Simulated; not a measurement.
## Ti (model cell, started as body-centred cubic), mode at q = (0, 0, -0.5) of 154.5i cm⁻¹, pattern of space group no. 63: energy from the parent against largest atomic shift, fitted and tested on a withheld row

System: Ti (model cell, started as body-centred cubic), mode at q = (0, 0, -0.5) of 154.5i cm⁻¹, pattern of space group no. 63, 2 Ti in the cell. Cell as run: a = 2.740, b = 2.740, c = 4.475 Å, angles 90.0, 90.0, 109.5°, 2 atoms. From the study “Ti (model cell, started as body-centred cubic): a soft mode frozen in”.

Method: DFT LDA, scalar-relativistic, plane waves, PAW; PAW set soft_1. Settings shared by all rows: cutoff 420 eV, Methfessel-Paxton occupations, smearing width 0.2 eV. Each path keeps the symmetry of its pattern, so a lower phase may lie along a pattern not tried. The starting cell was built on a prototype and not taken from a measurement, so the phase need not exist.

The table, with one value held back:

| largest atomic shift (Å) | energy from the parent (meV/atom) |
| --- | --- |
| 0 | 0.00 |
| 0.04 | -3.13 |
| 0.08 | -11.51 |
| 0.14 | -27.72 |
| 0.22 | ? |
| 0.32 | -28.06 |
| 0.45 | 49.72 |

Q: Choose a law, fit it, and give the withheld energy from the parent (largest atomic shift = 0.22 Å).

**Law.** Measured from the parent, where it is zero, the energy is expanded in even powers of the amplitude, as for a mode whose two signs are alike. In symbols, E = c2 u² + c4 u⁴ + c6 u⁶, with energy from the parent in meV/atom.

**Fit.** Least squares on 5 rows gives c2 = -1802.65, c4 = 19855.4 and c6 = -48103.7.

| largest atomic shift (Å) | computed | fit | computed − fit |
| --- | --- | --- | --- |
| 0.04 | -3.13 | -2.834 | -0.296 |
| 0.08 | -11.51 | -10.736 | -0.774 |
| 0.14 | -27.72 | -28.066 | 0.346 |
| 0.32 | -28.06 | -28.043 | -0.017 |
| 0.45 | 49.72 | 49.717 | 0.003 |

The quadratic term is negative, so the parent is unstable along this mode; the fit's minimum lies at u = 0.239 Å, 47.2 meV/atom down.

**Prediction.** At largest atomic shift = 0.22 Å the law predicts -46.190 meV/atom. The computed value is -42.10 meV/atom, 4.090 above the prediction (8.9 % of it). The row lies between fitted rows, so this is an interpolation. The miss is 10 times the rms residual of the fit, 0.402.

So the prediction fails: the law follows the fitted rows but not this one.

Measured cost of this study's runs, whether or not they are used above (LDA, Ti, cutoff 420 eV), all on 8 threads of AMD EPYC 9B45 (Zen 5), shared host:

| run | atoms | k-mesh | q-mesh | runs | wall time |
| --- | --- | --- | --- | --- | --- |
| SCF | 1 | 8×8×8 | – | 1 | 0.16 s |
| cell relaxation | 1 | 8×8×8 | – | 1 | 0.41 s |
| cell relaxation | 1 | 18×18×18 | – | 2 | 0.71 to 0.76 s each |
| DFPT phonons | 1 | 18×18×18 | 6×6×6 | 1 | 64 s |
| SCF | 2 | 16×16×10 | – | 7 | 0.65 to 0.85 s each |

[Hosts, paths, dates, database ids (printed as entryN), source tags and the programs' standing remarks are cut or masked in the printed files.]
